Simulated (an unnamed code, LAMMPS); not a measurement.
# Molecular dynamics of glassy 72SiO2-17Al2O3-6BaO-6ZnO (mol %) (116 atoms), part 3 of 3

Wanted: a short trajectory of glassy 72SiO2-17Al2O3-6BaO-6ZnO (mol %) (116 atoms) with its pair distributions.

unnamed code; Kohn-Sham DFT, r2SCAN, PAW (set soft_2), plane waves.

The cell: 26 Si, 12 Al, 2 Ba, 2 Zn and 74 O. The quench rate of 50 K/ps is many orders above laboratory rates. The network of bonds at the start is that of the classical potential that made the cell. The Brillouin zone is sampled at Γ only, in a cell whose shortest periodic width is 12 Å. Spin–orbit coupling is left out.

So far, density (g/cm³): step 5 (local order late in the run) 2.42.

## 6. Single point at the last frame

The last frame is solved once more, with the analyses that the dynamics left out.

Input file input.yaml:

```yaml
crystal:
  lattice:
    - [12.2021, 0.0, 0.0]
    - [0.0, 12.2021, 0.0]
    - [0.0, 0.0, 12.2021]
  atoms:
    - { symbol: Si, position: [0.86162, 0.0563, 0.86126] }
    - { symbol: Si, position: [0.86749, 0.48422, 0.19353] }
    - { symbol: Si, position: [0.45428, 0.46947, 0.28924] }
    - { symbol: Si, position: [0.96276, 0.29597, 0.55898] }
    - { symbol: Si, position: [0.68507, 0.09934, 0.01778] }
    - { symbol: Si, position: [0.32358, 0.87099, 0.22746] }
    - { symbol: Si, position: [0.32095, 0.46793, 0.79224] }
    - { symbol: Si, position: [0.09069, 0.97958, 0.26203] }
    - { symbol: Si, position: [0.85033, 0.08396, 0.6129] }
    - { symbol: Si, position: [0.39252, 0.7921, 0.00072] }
    - { symbol: Si, position: [0.03638, 0.83247, 0.05849] }
    - { symbol: Si, position: [0.78981, 0.74139, 0.49859] }
    - { symbol: Si, position: [0.07134, 0.8454, 0.69074] }
    - { symbol: Si, position: [0.23355, 0.04124, 0.73659] }
    - { symbol: Si, position: [0.63702, 0.92633, 0.60663] }
    - { symbol: Si, position: [0.67658, 0.67401, 0.9095] }
    - { symbol: Si, position: [0.1234, 0.61452, 0.72884] }
    - { symbol: Si, position: [0.11159, 0.05304, 0.96019] }
    - { symbol: Si, position: [0.25741, 0.6312, 0.29786] }
    - { symbol: Si, position: [0.43993, 0.86534, 0.44546] }
    - { symbol: Si, position: [0.71647, 0.68769, 0.25703] }
    - { symbol: Si, position: [0.50561, 0.64154, 0.71006] }
    - { symbol: Si, position: [0.94005, 0.55099, 0.56821] }
    - { symbol: Si, position: [0.21569, 0.27861, 0.62866] }
    - { symbol: Si, position: [0.27438, 0.31515, 0.38387] }
    - { symbol: Si, position: [0.97459, 0.90521, 0.48017] }
    - { symbol: Al, position: [0.0369, 0.37269, 0.33892] }
    - { symbol: Al, position: [0.25027, 0.40603, 0.02609] }
    - { symbol: Al, position: [0.77442, 0.85855, 0.07566] }
    - { symbol: Al, position: [0.54662, 0.59859, 0.10676] }
    - { symbol: Al, position: [0.93366, 0.72485, 0.8513] }
    - { symbol: Al, position: [0.07855, 0.58148, 0.12905] }
    - { symbol: Al, position: [0.18664, 0.65042, 0.94424] }
    - { symbol: Al, position: [0.43382, 0.86808, 0.7621] }
    - { symbol: Al, position: [0.14724, 0.21855, 0.18552] }
    - { symbol: Al, position: [0.15968, 0.53172, 0.48781] }
    - { symbol: Al, position: [0.62458, 0.90787, 0.87415] }
    - { symbol: Al, position: [0.56553, 0.6354, 0.44989] }
    - { symbol: Ba, position: [0.87127, 0.19481, 0.23361] }
    - { symbol: Ba, position: [0.38608, 0.13302, 0.02808] }
    - { symbol: Zn, position: [0.64606, 0.35286, 0.13058] }
    - { symbol: Zn, position: [0.2967, 0.74653, 0.56237] }
    - { symbol: O, position: [0.44793, 0.68606, 0.05294] }
    - { symbol: O, position: [0.59124, 0.04404, 0.94243] }
    - { symbol: O, position: [0.03595, 0.30446, 0.21449] }
    - { symbol: O, position: [0.05333, 0.9488, 0.38664] }
    - { symbol: O, position: [0.41846, 0.74411, 0.69325] }
    - { symbol: O, position: [0.23876, 0.15533, 0.66641] }
    - { symbol: O, position: [0.59317, 0.66586, 0.22363] }
    - { symbol: O, position: [0.04551, 0.8382, 0.5608] }
    - { symbol: O, position: [0.98112, 0.06494, 0.93178] }
    - { symbol: O, position: [0.14178, 0.58633, 0.2542] }
    - { symbol: O, position: [0.34961, 0.97943, 0.74256] }
    - { symbol: O, position: [0.83518, 0.62546, 0.54683] }
    - { symbol: O, position: [0.77609, 0.79511, 0.20488] }
    - { symbol: O, position: [0.3229, 0.87991, 0.50255] }
    - { symbol: O, position: [0.0524, 0.10196, 0.24145] }
    - { symbol: O, position: [0.06328, 0.65517, 0.8615] }
    - { symbol: O, position: [0.28531, 0.7493, 0.93088] }
    - { symbol: O, position: [0.97077, 0.82326, 0.77232] }
    - { symbol: O, position: [0.16263, 0.74366, 0.70072] }
    - { symbol: O, position: [0.20728, 0.07603, 0.86704] }
    - { symbol: O, position: [0.27054, 0.36355, 0.71758] }
    - { symbol: O, position: [0.42815, 0.53195, 0.74087] }
    - { symbol: O, position: [0.52616, 0.521, 0.3769] }
    - { symbol: O, position: [0.082, 0.2943, 0.61517] }
    - { symbol: O, position: [0.25862, 0.30477, 0.10954] }
    - { symbol: O, position: [0.9336, 0.46237, 0.30251] }
    - { symbol: O, position: [0.02549, 0.56803, 0.46653] }
    - { symbol: O, position: [0.73019, 0.99819, 0.09572] }
    - { symbol: O, position: [0.48555, 0.74231, 0.43013] }
    - { symbol: O, position: [0.11088, 0.92064, 0.97716] }
    - { symbol: O, position: [0.16804, 0.40962, 0.40872] }
    - { symbol: O, position: [0.77063, 0.94906, 0.85522] }
    - { symbol: O, position: [0.72473, 0.03252, 0.59788] }
    - { symbol: O, position: [0.17511, 0.52928, 0.02913] }
    - { symbol: O, position: [0.7917, 0.37406, 0.17086] }
    - { symbol: O, position: [0.19013, 0.5565, 0.62686] }
    [... 32 atom lines left out ...]
    - { symbol: O, position: [0.22463, 0.95587, 0.24155] }
    - { symbol: O, position: [0.71515, 0.83006, 0.56476] }
    - { symbol: O, position: [0.97567, 0.27586, 0.43022] }
    - { symbol: O, position: [0.21565, 0.22162, 0.31524] }
    - { symbol: O, position: [0.6692, 0.79744, 0.97497] }
    - { symbol: O, position: [0.94882, 0.53571, 0.1051] }
kpoints:
  mp_grid: { grid: [1, 1, 1] }
hamiltonian:
  xc: r2scan
scf:
  occupations: { method: fixed }
output:
  forces: true
  stress: true
  populations: true
  dos:
    method: { smearing: { sigma: 0.08 } }
    de: 0.1
    projected: { site_lists: { Al: [Al], Ba: [Ba], O: [O], Si: [Si], Zn: [Zn] } }
  eigenvalues: true
  write_density: true
  write_potential: true
  volumetric_format: npy
  elf: true
```

The run is started by

```
dft run input.yaml --threads 4 --pin off --max-ram 8192MiB --backend cpu --events-out ev --progress --plain --runs-dir out
```

Numbers of over 12 decimals in the logs are rounded to 6 here.

The log of the run:

```text
[...]
Crystal: 116 atoms, lattice volume = 1816.786 Å³
Basis set: ecut = 500 eV, 46297 PW (Γ), exchange–correlation on 360×360×360 points (64 copies of the dense FFT grid, shifted against one another)
Bands: 430, of which v1, the nominal top of the filled ones, is band 314 counted from 1 (313 counted from 0)
Symmetry: 1 space group operations
[...]
k-points: 1
[...]
SCF iter   1: F=—  HF=-83893.744270 eV  |F-HF|=—  |Δ(HF+E_count)|=         —  Δρ=7.87e-3  dr2=1.11e0  dr2_τ=8.49e0  ethr=1.77e-3  ⟨swp⟩=4.0  Hψ=1680  notcnv=0  defer=113
[...]
SCF iter  10: F=-83896.907060 eV  HF=-83896.907060 eV  |F-HF|=8.00e-10  |Δ(HF+E_count)|=   1.45e-8  Δρ=8.04e-7  dr2=9.70e-9  dr2_τ=6.03e-10  ethr=1.59e-11  ⟨swp⟩=24.0  Hψ=4642  notcnv=0
SCF 1 converged in 10 iterations: F = -83896.907060 eV  dr2 = 9.70e-9
[...]
WARN: The output density's exchange-correlation potential varies sharply where the density is thin. Do not read a vacuum level from v_tot or v_xc, or from such a field of the output density. On a cell that repeats whose density bears no net charge and no dipole along the vacuum's axis use v_es (v_loc + v_h of the components); [...]
SCF converged after 10 iterations
Free energy (F): -83896.907060 eV
[...]
Internal energy: -83896.907060 eV  (E = F + TS)
E sigma→0 (E₀):  -83896.907060 eV
Fermi energy:    2.025821 eV
[...]
--- Forces (eV/Å), atoms counted from 1 ---
  atom   1  Si    -1.56653243    -0.31460883     1.54501882
  atom   2  Si    -0.45761054    -0.62176218     0.92528543
  atom   3  Si    -3.05897646    -0.69425446    -1.13626841
  atom   4  Si    -2.41129188     0.46026471    -1.91233797
  atom   5  Si     0.20126552    -0.05390771    -0.94798311
  atom   6  Si     2.47290147     3.43524722     1.61261920
  atom   7  Si    -0.59730852    -0.35231280    -0.34171459
  atom   8  Si     1.00032814    -1.26209517    -0.26440048
  atom   9  Si    -2.34877079     1.44276435     1.11700611
  atom  10  Si    -0.28230286    -0.47285715    -0.69558478
  atom  11  Si     0.22429692     1.98162795    -1.35262777
  atom  12  Si    -0.18096985    -0.16586746    -0.38058246
  atom  13  Si     1.03322145    -0.75748147    -0.38276309
  atom  14  Si    -0.36744360     0.10499744     0.41524830
[...]
atom 115  O     -0.05955117     0.51995299    -0.60117626
  atom 116  O      0.45520451    -0.05328502    -0.77896801
  max |Σ_I F_I| component: 1.68e-4 eV/Å
--- Stress (GPa, compression-positive) ---
       -4.754595      -2.390461       0.970651
       -2.390460      -3.074056      -1.559197
        0.970641      -1.559200      -3.073093
  P = ⅓ Tr σ = -3.6339 GPa (-36.339 kbar)
--- Band table (eV) ---
[...]
--- Löwdin populations: 116 sites ---
  site symbol       q [e]
     0     Si      2.2131
     1     Si      2.1988
     2     Si      2.1739
[...]
115      O      6.8696
  spilling = 0.012172 (of n_electrons = 628.000000)
```

It took 74 s on 4 threads of Arm Neoverse V2, shared host; peak memory 5 GiB; 4.8 min of CPU time.

The program notes that the exchange-correlation potential is rough where the density is thin.

Numbers from this run:

```
free energy                                      : -83896.9071 eV
free energy per atom                             : -723.2492 eV/atom
SCF cycles                                       : 10
pressure                                         : -3.634 GPa
r.m.s. force component                           : 1.032 eV/Å
longest force                                    : 4.53 eV/Å
Fermi energy                                     : 2.026 eV
gap (highest filled to lowest empty level) : 3.708 eV
spilling of the projection                       : 0.01217
```

Neighbours are counted within 2.16 Å (O-Si), 2.48 Å (O-Al), 3.58 Å (O-Ba), 2.20 Å (O-Zn), the cutoffs taken from the dynamics.

Length of the force by element and coordination:

```
element  coordination  atoms  mean length of the force (eV/Å)  spread  least   most
     Al           all     12                             1.79    1.19  0.651   4.51
     Al             3      1                             3.26       0   3.26   3.26
     Al             4      8                             1.63    1.17  0.651   4.51
     Al             5      3                             1.74    1.11  0.676   3.28
     Ba           all      2                            0.709   0.333  0.376   1.04
     Ba             6      1                            0.376       0  0.376  0.376
     Ba             7      1                             1.04       0   1.04   1.04
      O           all     74                             1.42   0.787  0.186   4.47
      O             2     50                             1.50   0.864  0.488   4.47
      O             3     23                             1.26   0.558  0.186   2.52
      O             4      1                            0.830       0  0.830  0.830
     Si           all     26                             1.85    1.02  0.453   4.53
     Si             4     25                             1.90    1.01  0.453   4.53
     Si             5      1                            0.611       0  0.611  0.611
     Zn           all      2                             1.17   0.730  0.436   1.90
     Zn             2      1                             1.90       0   1.90   1.90
     Zn             3      1                            0.436       0  0.436  0.436
```

Löwdin charges by element and coordination (they lack the spilled electrons, 0.066 e an atom on average):

```
element  coordination  atoms  mean charge (e)  spread   least    most
     Al           all     12             1.42  0.0463    1.32    1.47
     Al             3      1             1.46       0    1.46    1.46
     Al             4      8             1.43  0.0378    1.36    1.47
     Al             5      3             1.37  0.0421    1.32    1.42
     Ba           all      2             1.93  0.0141    1.92    1.94
     Ba             6      1             1.92       0    1.92    1.92
     Ba             7      1             1.94       0    1.94    1.94
      O           all     74           -0.857  0.0538   -1.07  -0.793
      O             2     50           -0.841  0.0318  -0.965  -0.797
      O             3     23           -0.884  0.0659   -1.07  -0.793
      O             4      1            -1.04       0   -1.04   -1.04
     Si           all     26             1.81   0.036    1.71    1.88
     Si             4     25             1.82  0.0353    1.71    1.88
     Si             5      1             1.77       0    1.77    1.77
     Zn           all      2             1.53  0.0177    1.51    1.55
     Zn             2      1             1.55       0    1.55    1.55
     Zn             3      1             1.51       0    1.51    1.51
```

States in the cell by windows of 1 eV, zero at the Fermi level; the larger projections on atomic orbitals stand beside the total:

```
from (eV)  to (eV)  total   O p  Si p  Zn d
      -18      -17    7.2   0.1   0.5   0.0
      -17      -13    0.0   0.0   0.0   0.0
      -13      -12    6.0   0.1   0.0   0.0
      -12      -11    1.1   0.0   0.0   0.0
      -11      -10    7.3   1.9   0.1   0.0
      -10       -9   13.7   9.4   0.6   0.0
       -9       -8   15.8  11.1   1.1   0.0
       -8       -7   21.7  15.8   2.2   0.3
       -7       -6   41.5  29.8   5.0   3.2
       -6       -5   55.3  33.7   4.5  12.7
       -5       -4   54.1  43.5   3.8   1.6
       -4       -3   71.7  63.2   2.7   1.0
       -3       -2   83.6  77.4   1.8   0.4
       -2       -1   78.7  74.5   1.0   0.5
       -1        0   24.8  23.8   0.2   0.1
        0        1    0.7   0.6   0.0   0.0
        1        3    0.0   0.0   0.0   0.0
        3        4    2.0   0.1   0.1   0.0
        4        5    4.1   0.6   0.2   0.0
```

The curve was stored every 0.10 eV, coarse against its broadening of 0.08 eV, so these counts are rough.

With fixed occupations the program's Fermi level is the highest filled level; weight inside the gap is the broadening of levels at its edges.

Between -26 and -18 eV lie 141 more states.

The levels nearest the highest filled one (over half full), pooled over k-points and spins:

```
level less the highest filled one (eV)  occupation
                                -0.628           2
                                -0.598           2
                                -0.471           2
                                -0.429           2
                                -0.142           2
                                     0           2
                                  3.71           0
                                  4.34           0
                                  4.74           0
                                  5.11           0
                                  5.24           0
                                  5.40           0
```

Valence density in the ab plane at fractional z = 0.018, with atoms of Si and Al and Ba and O within 0.2 Å of it. It is the smooth field of the valence electrons, not physical close to the nuclei.

Values in e/Å³, 13 rows by 16 columns, each cell a mean:
```
0.2 1.3 0.9 0.1 0.0 0.1 0.1 0.0 0.0 0.1 0.1 0.2 0.2 0.1 0.0 0.1
0.4 1.2 0.7 0.1 0.0 0.2 0.3 0.1 0.0 0.1 0.3 0.3 0.1 0.3 1.3 0.7
0.3 0.5 0.2 0.1 0.2 0.3 0.2 0.2 0.1 0.2 1.5 1.1 0.2 0.6 4.4 1.9
0.4 2.0 0.9 0.1 0.2 0.2 1.0 1.8 0.3 0.1 0.3 0.2 0.1 0.1 0.3 0.2
0.1 0.5 0.4 0.2 0.1 0.1 0.6 1.5 0.3 0.3 1.0 0.4 0.0 0.0 0.0 0.0
0.1 0.2 2.3 1.9 0.1 0.0 0.0 0.1 0.1 0.8 4.1 1.2 0.0 0.0 0.1 0.1
0.0 0.2 2.4 2.0 0.2 0.1 0.0 0.0 0.0 0.1 0.3 0.1 0.0 0.0 0.1 0.1
0.0 0.0 0.1 0.1 0.1 0.1 0.0 0.0 0.0 0.0 0.0 0.0 0.0 0.0 0.0 0.0
0.0 0.0 0.0 0.2 0.2 0.1 0.0 0.0 0.0 0.0 0.0 0.0 0.0 0.0 0.0 0.0
0.0 0.0 0.0 0.1 0.1 0.1 0.1 0.0 0.0 0.2 0.2 0.1 0.0 0.0 0.0 0.0
0.0 0.2 0.6 0.2 0.2 0.9 1.0 0.6 0.1 0.5 0.7 0.2 0.2 0.1 0.0 0.0
0.1 0.5 1.6 0.5 0.2 1.1 1.0 0.8 0.1 0.3 0.3 0.2 0.4 0.1 0.0 0.1
0.2 0.3 0.3 0.1 0.0 0.2 0.4 0.1 0.1 0.4 0.4 0.4 0.2 0.1 0.0 0.1
```
Columns run along a (12.2 Å), rows up along b (12.2 Å). Atoms in or near the plane, at fractional coordinates: Si at (0.69, 0.10), Al at (0.25, 0.41), Ba at (0.39, 0.13), O at (0.18, 0.53), O at (0.91, 0.81).

Electrostatic potential energy in the ab plane at fractional z = 0.018, with atoms of Si and Al and Ba and O within 0.2 Å of it. With pseudopotentials it is smooth inside the atoms' cores, unlike the true potential.

Values in eV, 13 rows by 16 columns, each cell a mean:
```
  5  -7  -2   8   7   6   6   7   8   8   7   5   3   5   7   7
-19 -15   1   9   7   1  -6   2   7   7   5  -2 -12  -3  -6  -3
-24 -12   5   8   5 -19 -37 -13   6   8 -10  -7  -4  -2 -31 -16
  3 -17  -3   3   5  -2 -17 -15   7   7   5   5   6   8   7   6
  7   2  -4  -5   4   7   3  -8   3   3  -3   5   8   9   9   8
  6   4 -16 -12   6   7   8   6   2  -2 -30  -2   9  10  10   9
  8   7 -15 -17  -3   4   7   7   6   7   6   9   9   9  10   9
  9   7   1 -11  -9  -3   7   8   7   6   6   7   9   9   9   9
  8   7   4  -5  -6   2   6   7   7   6   5   7   8   9   9   9
  8   8   8   7   6   3   1   3   7   8   7   8   9   9   9   8
  8   7   4   7   1 -21 -30 -12   5   5  -4  -4   5   8   9   9
  5  -4 -14   3  -1 -29 -36 -17   4   2 -31 -35  -2   8   9   8
  4 -12  -9   4   4  -3  -7   1   7   6  -8 -12   4   7   8   8
```
Columns run along a (12.2 Å; values clipped at the 3rd and 97th percentile), rows up along b (12.2 Å). Atoms in or near the plane, at fractional coordinates: Si at (0.69, 0.10), Al at (0.25, 0.41), Ba at (0.39, 0.13), O at (0.18, 0.53), O at (0.91, 0.81).

Mean Löwdin charges: Al +1.42, Ba +1.93, O -0.86, Si +1.81, Zn +1.53 e (they miss 1.2 % of the electrons, so they add up to more than the cell's charge).

Local excerpt of 10 atoms (numbers count through the whole input) about Al28, which has 3 bonded neighbours where the commonest count for Al is 4; x, y, z are measured from there.

```
atom      x      y      z  distance (Å)  bonds  Löwdin charge (e)     Fx     Fy  Fz (eV/Å)
Al28   0.00   0.00   0.00          0.00      3               1.46   0.42   2.63      -1.88
 O67   0.10  -1.24   1.02          1.60      3              -0.96  -0.41  -1.96       1.53
O100   1.08   0.03  -1.38          1.75      2              -0.87  -0.32   0.55      -0.33
 O76  -0.92   1.50   0.04          1.76      3              -0.90   0.52  -0.89       0.75
 Si7   0.86   0.76  -2.85          3.08      4               1.82  -0.60  -0.35      -0.34
 O87  -0.33   1.95  -2.50          3.19      3              -0.79   0.84  -1.31      -0.78
Al33  -0.78   2.98  -1.00          3.24      5               1.42  -1.23   0.04      -0.30
Al32  -2.10   2.14   1.26          3.25      4               1.47  -0.17   0.57      -0.54
Al35  -1.26  -2.29   1.95          3.26      5               1.32  -0.15  -0.65      -0.10
 O81   1.20   1.72   2.84          3.52      2              -0.85   1.19  -0.64      -1.03
```

The column of bonds counts only the pairs O-Si within 2.16 Å, O-Al within 2.48 Å, O-Ba within 3.58 Å, O-Zn within 2.20 Å; other neighbours, such as metal atoms beside each other in a compound, aren't counted, and periodic images can show an atom twice.

## 7. Summary of results

```json
{
  "mean temperature, second half": "540 K",
  "temperature swing, second half": "30.66 K",
  "slope of the conserved energy against time, by least squares": "-0.056 meV/atom/ps",
  "free energy per atom": "-723.2492 eV/atom",
  "pressure": "-3.634 GPa",
  "r.m.s. force component": "1.032 eV/Å",
  "gap (highest filled to lowest empty level)": "3.708 eV",
  "wall time of the 3 DFT runs": "33 min"
}
```

Over the second half of 70 fs the temperature averages 540 K with swings of 31 K r.m.s. The conserved energy stays within 0.087 meV/atom, peak to peak. The mean temperature of 540 K lies well off the 400 K of the input: without a thermostat, the energy that the start releases heats the cell. The count of bonds goes from 173 in the first frame to 173 in the last, by one set of cutoffs: 3 pairs passed out of them and 3 came within. The run spans 0.07 ps, too short for its means to be equilibrium values. With the cutoffs above, 67 % of Al atoms have 4, 50 % of Ba atoms have 6 and as many 7, 68 % of O atoms have 2 and 96 % of Si atoms have 4 bonded neighbours. Counting bonds to Si and Al alone, not to Zn, 82 % of the oxygens join two of these atoms and 4 % one; 14 % join three.

The highest filled and lowest empty levels differ by 3.71 eV (at Γ alone); a semilocal functional tends to put such gaps too low. In a disordered cell it changes from sample to sample, and tail or defect levels can set it.

Caveats: The network of bonds at the start is that of the classical potential that made the cell; in DFT 3 of its 173 bonded pairs passed out of the cutoffs and 3 came within them. The pressure of -3.6 GPa is that of one thermal frame at a volume set beforehand, without the kinetic term.

[Logs are printed without paths, hosts, clocks, repeated set-up lines and the standing remarks that a program may print on its own settings, such as how far it seeks lower states.]

[Hosts, paths, dates, database ids (printed as entryN), source tags and the programs' standing remarks are cut or masked in the printed files.]
